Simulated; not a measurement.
# From PBE to G0W0: MoSSe/MoSSe (multilayer of trigonal-prismatic sheets), part 2 of 2

Aim: the quasiparticle gap of MoSSe/MoSSe (multilayer of trigonal-prismatic sheets), starting from PBE.

PBE, then G0W0 on it, plane waves, PAW. Known limits of the many-body steps: not at the basis limit; coarse mesh for a sheet; no spin-orbit coupling.

So far. Step 2 (The PBE band structure): The gap is indirect, with the least direct gap 0.18 eV higher. Step 3 (G0W0 on the 9×9×1 mesh): The gap on the mesh goes from 0.88 eV to 1.44 eV, a correction of +0.56 eV, though a band edge has moved to another state.

### 3. G0W0 on the 9×9×1 mesh (continued)

Level of this step: G0W0 on PBE, plane waves, PAW; PAW set soft_1.

The parts of the quasiparticle energy at the two band edges (eV; QP = start + Σx + Σc − Vxc):

```csv
run,edge,start,Σx,Σc,Vxc,Z,QP
G0W0,valence top,-5.14,-19.20,0.79,-18.50,0.73,-5.06
G0W0,conduction bottom,-4.20,-13.72,-3.58,-17.88,0.73,-3.62
```

 Where G0W0 reorders the edges (G0W0), the two states listed lie further apart at the start than the starting gap.

### 4. Spin-orbit coupling

Spin-orbit coupling can split or shift the edges; a non-collinear run measures by how much.

This step: DFT, PBE with spin-orbit coupling, plane waves, PAW; PAW set soft_1.

File input.yaml:

```yaml
crystal:
  lattice:
    - [3.2141755391, 0.0, 0.0]
    - [-1.6070877696, 2.7835576691, 0.0]
    - [0.0, 0.0, 42.1]
  atoms:
    - { symbol: Mo, position: [0.3333333333, 0.6666666667, 0.4283085955] }
    - { symbol: S, position: [0.6666666667, 0.3333333333, 0.4647257967] }
    - { symbol: Se, position: [0.6666666667, 0.3333333333, 0.387709423] }
    - { symbol: Mo, position: [0.6666666667, 0.3333333333, 0.5758480791] }
    - { symbol: S, position: [0.3333333333, 0.6666666667, 0.612290577] }
    - { symbol: Se, position: [0.3333333333, 0.6666666667, 0.5352626434] }
  periodic: [true, true, false]
kpoints:
  mp_grid: { grid: [9, 9, 1] }
  band_path:
    path:
      - [0.0, 0.0, 0.0]
      - [0.5, 0.0, 0.0]
      - [0.3333333333, 0.3333333333, 0.0]
      - [0.1666666667, 0.1666666667, 0.0]
    npoints: 1
hamiltonian:
  xc: pbe
  pseudopotentials: { kind: paw_fr, paw: { folder: soft_1 } }
scf:
  occupations: { method: fermi_dirac, width: 0.02 }
  n_extra_bands: 12
magnetization:
  noncollinear: true
  spin_orbit: true
output:
  eigenvalues: true
```

Started as:

```bash
dft run input.yaml --threads 2 --pin off --max-ram 73728MiB --backend cuda --events-out ev --progress --plain --runs-dir out --devices 1 --max-vram 13GiB
```

Numbers of over 12 decimals in the logs are rounded to 6 here.

Log:

```text
[...]
GPUs: using 1 of 1 available (devices: 1).
[...]
non-collinear run that drives no moment, with spin-orbit: no starting moment large enough to seed its density (crystal.atoms[].spin), no starting occupations that ask for one, no magnetisation constraint and no magnetic field, so the semilocal B_xc is pinned to zero
[...]
GPU FFT provider: cuFFT
GPU libraries: cuBLAS 13.8.2, cuFFT 12.4.0, cuSOLVER 12.3.4
Crystal: 6 atoms, lattice volume = 376.662 Å³
Basis set: ecut = 420 eV, 7473 PW (Γ)
Bands: 84, of which v1, the nominal top of the filled ones, is band 72 counted from 1 (71 counted from 0)
Symmetry: 6 space group operations + 6 with time reversal
[...]
k-points: 12 of 81 (time reversal used)
Projection manifold: j_resolved (fully-relativistic pseudo-atomic orbitals)
[...]
GPU buffer pool allocated for 165888 grid points (all kernels)
[...]
SCF iter   1: F=—  HF=-22664.103671 eV  |F-HF|=—  |Δ(HF+E_count)|=         —  Δρ=4.30e-2  dr2=1.09e1  dr2_m=0.00e0 (ungated)  ethr=3.10e-3  |M|=0.00e0 ∫|m|=0.00e0 μB  |m|>n=0.0e0 m-floor=0.0e0 τ_xc=0.0e0  β_m=0.30  ⟨swp⟩=12.3  Hψ=6632  notcnv=0
[...]
spin=Noncollinear: Resta preconditioning applied to the charge; magnetization (m_x, m_y, m_z) channels mix plain (no charge-response kernel on spin).
SCF iter   2: F=—  HF=-22662.061761 eV  |F-HF|=—  |Δ(HF+E_count)|=    2.04e0  Δρ=1.63e-2  dr2=1.52e0  dr2_m=0.00e0 (ungated)  ethr=3.10e-3  |M|=0.00e0 ∫|m|=0.00e0 μB  |m|>n=0.0e0 m-floor=0.0e0 τ_xc=0.0e0  β_m=0.32  ⟨swp⟩=4.0  Hψ=2191  notcnv=0  defer=74
[...]
SCF iter  12: F=-22661.668615 eV  HF=-22661.668615 eV  |F-HF|=3.58e-8  |Δ(HF+E_count)|=   4.65e-7  Δρ=4.28e-6  dr2=7.79e-8  dr2_m=0.00e0 (ungated)  ethr=1.39e-10  |M|=0.00e0 ∫|m|=0.00e0 μB  |m|>n=0.0e0 m-floor=0.0e0 τ_xc=0.0e0  ⟨swp⟩=16.5  Hψ=6532  notcnv=0
SCF 1 converged in 12 iterations: F = -22661.668615 eV  dr2 = 7.79e-8
[...]
SCF converged after 12 iterations
Magnetization: |M| = 0.0000 μB,  M = (+0.0000, +0.0000, +0.0000) μB
Absolute magnetization: 0.0000 μB (∫|m|)
  site 0: m = (+0.0000, +0.0000, +0.0000) μB, |m| = 0.0000 μB  (R = 0.99 Å)
  site 1: m = (+0.0000, +0.0000, +0.0000) μB, |m| = 0.0000 μB  (R = 0.99 Å)
  site 2: m = (+0.0000, +0.0000, +0.0000) μB, |m| = 0.0000 μB  (R = 1.04 Å)
  site 3: m = (+0.0000, +0.0000, +0.0000) μB, |m| = 0.0000 μB  (R = 0.99 Å)
  site 4: m = (+0.0000, +0.0000, +0.0000) μB, |m| = 0.0000 μB  (R = 0.99 Å)
  site 5: m = (+0.0000, +0.0000, +0.0000) μB, |m| = 0.0000 μB  (R = 1.04 Å)
Free energy (F): -22661.668615 eV
[...]
Internal energy: -22661.668615 eV  (E = F + TS)
E sigma→0 (E₀):  -22661.668615 eV
Fermi energy:    -4.705611 eV
[...]
--- Band table (eV; the first three rows and the last of 12) ---
  k-point 0: bands = [... 68 lower, -5.7600, -5.7600, -5.1290, -5.1290, -3.1290, -3.1290, -3.0435, -3.0435, ... 8 higher]
  k-point 1: bands = [... 68 lower, -5.7587, -5.7577, -5.3496, -5.3467, -3.4175, -3.4047, -3.2024, -3.1884, ... 8 higher]
  k-point 2: bands = [... 68 lower, -6.3505, -6.3388, -5.8576, -5.8406, -3.9973, -3.9664, -3.4796, -3.4724, ... 8 higher]
  k-point 11: bands = [... 68 lower, -6.0313, -5.8669, -5.3882, -5.2256, -4.2684, -4.2553, -3.6246, -3.6136, ... 8 higher]
```

Wall time 11 s (1 × NVIDIA H100 80GB HBM3 (shared by 6 runs) with 2 threads of AMD EPYC 7R13 (Zen 3), shared host); peak memory 1.1 GiB.

Numbers from this step:

```yaml
gap: 0.8548 eV
valence_top_at: Γ
conduction_bottom_at: k = (0.167, 0.167, 0.000)
least_direct_gap: 0.9572 eV
cell_height: 42.1 Å
thickness_between_outer_atoms: 9.455 Å
ionisation_potential_top_face: 5.832 eV
electron_affinity_top_face: 4.977 eV
```

The gap stands −0.02 eV against PBE.

With spin-orbit coupling the PBE gap goes from 0.871 eV to 0.855 eV, a change of −0.016 eV, read at the same corners and edge points and on the mesh. Added to the G0W0 gap, 1.438 eV, it gives 1.422 eV.

### 5. Results

```
PBE gap                    : 0.87 eV, indirect
G0W0 gap on the mesh       : 1.44 eV, from k = Γ to k = (0.111, 0.222, 0.000)
with the spin-orbit change : 1.42 eV
GW settings                : 9×9×1 mesh, 500 empty bands, screening to 70 eV, PAW set soft_1 files
known limits               : not at the basis limit; coarse mesh for a sheet
```

In words: G0W0 changes the gap by +0.56 eV, from 0.88 eV to 1.44 eV on the mesh. The two states that bound the G0W0 gap shift by +0.08 and +0.58 eV on the run's own scale; in a sheet such absolute shifts are far from their band limit. G0W0 reorders the edges: its gap runs from Γ to (0.111, 0.222, 0.000), states that lie 0.94 eV apart in PBE. Like for like they move by +0.50 eV; the correction varies over the zone, so a rigid shift is only rough here. Z is 0.73 and 0.73 at the edges, as usual for well-defined quasiparticles. The GW step took 2.5 min, about 14 times the 11 s of the PBE step. The run is at finite bands, cutoff and mesh; with a second rung (236 bands and 38 eV gave 1.40 eV, 536 bands and 70 eV 1.44 eV), a line in one over the bands estimates the limit at 1.47 eV on this mesh. The mesh in the plane is coarse for a sheet; gap and any exciton binding can still move on denser ones.

[Paths, hosts, dates, memory and timing lines, banners, echoed tables and standing remarks are left out of the program output.]

[Logs are printed without paths, hosts, clocks, repeated set-up lines and the standing remarks that a program may print on its own settings, such as how far it seeks lower states.]

[Runs of the session that timed out or met a known fault of the program may be left out.]

[Cells called generated may have been cut or substituted from an entry of the Crystallography Open Database or the Materials Project.]

[Hosts, paths, dates, database ids (printed as entryN), source tags and the programs' standing remarks are cut or masked in the printed files.]
